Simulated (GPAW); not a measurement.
```cif
data_ni
_symmetry_space_group_name_H-M 'P 1'
_symmetry_Int_Tables_number 1
_cell_length_a 9.0000
_cell_length_b 9.0000
_cell_length_c 32.3581
_cell_angle_alpha 90.000
_cell_angle_beta 90.000
_cell_angle_gamma 90.000
_cell_volume 2621.01
loop_
_atom_site_label
_atom_site_type_symbol
_atom_site_fract_x
_atom_site_fract_y
_atom_site_fract_z
_atom_site_occupancy
Ni1 Ni 0.50000 0.50000 0.03338 1
Ni2 Ni 0.50000 0.50000 0.10013 1
Ni3 Ni 0.50000 0.50000 0.16688 1
Ni4 Ni 0.50000 0.50000 0.23364 1
Ni5 Ni 0.50000 0.50000 0.30039 1
Ni6 Ni 0.50000 0.50000 0.36714 1
Ni7 Ni 0.50000 0.50000 0.43389 1
Ni8 Ni 0.53333 0.50000 0.50000 1
Ni9 Ni 0.50000 0.50000 0.56611 1
Ni10 Ni 0.50000 0.50000 0.63286 1
Ni11 Ni 0.50000 0.50000 0.69961 1
Ni12 Ni 0.50000 0.50000 0.76636 1
Ni13 Ni 0.50000 0.50000 0.83312 1
Ni14 Ni 0.50000 0.50000 0.89987 1
Ni15 Ni 0.50000 0.50000 0.96662 1
_calc_subject 'A Ni chain with one atom pushed aside at constant bond length: a series of junctions'
_calc_method 'GPAW LCAO, PAW setups; Landauer transmission from Green's functions with principal layers (ASE), zero bias'
_calc_program 'GPAW 26.7.0'
_calc_settings_of_one_run 'offset 0.3 Å, DZP basis, LDA, grid spacing 0.18 Å, smearing width 0.1 eV, energies (-2, 2, 0.05) eV, broadening 0.0001 eV, 11 k-points along the leads, period 10.8 Å, temperature 300 K, bias (0.1, 0.2, 0.5, 1, 1.5, 2) V, collinear spin, starting moments on Ni, summing to 15 μB'
_calc_cost '5 runs, 44 min in all on 1 thread of Arm Neoverse V1, shared host (the runs of this entry)'
_calc_notes 'The geometry was built from estimated bond lengths and not relaxed, so the numbers describe this model structure. The currents use the zero-bias T(E) throughout, which holds only while the bias is small against the distance to the nearest feature. One magnetic start was tried; another order may lie lower. Within about eight thermal energies of the Fermi level ln T(E) bends sharply from one computed energy to the next, or the lead’s channel count changes, so the thermal averages, above all the thermopower, rest on an interpolation that may be rough.'
_calc_conductance_first_and_last_member '2.98 and 1.96 G₀'
_calc_largest_and_smallest '2.98 and 1.96 G₀'
```

[Logs are printed without paths, hosts, clocks, repeated set-up lines and the standing remarks that a program may print on its own settings, such as how far it seeks lower states.]

[Hosts, paths, dates, database ids (printed as entryN), source tags and the programs' standing remarks are cut or masked in the printed files.]
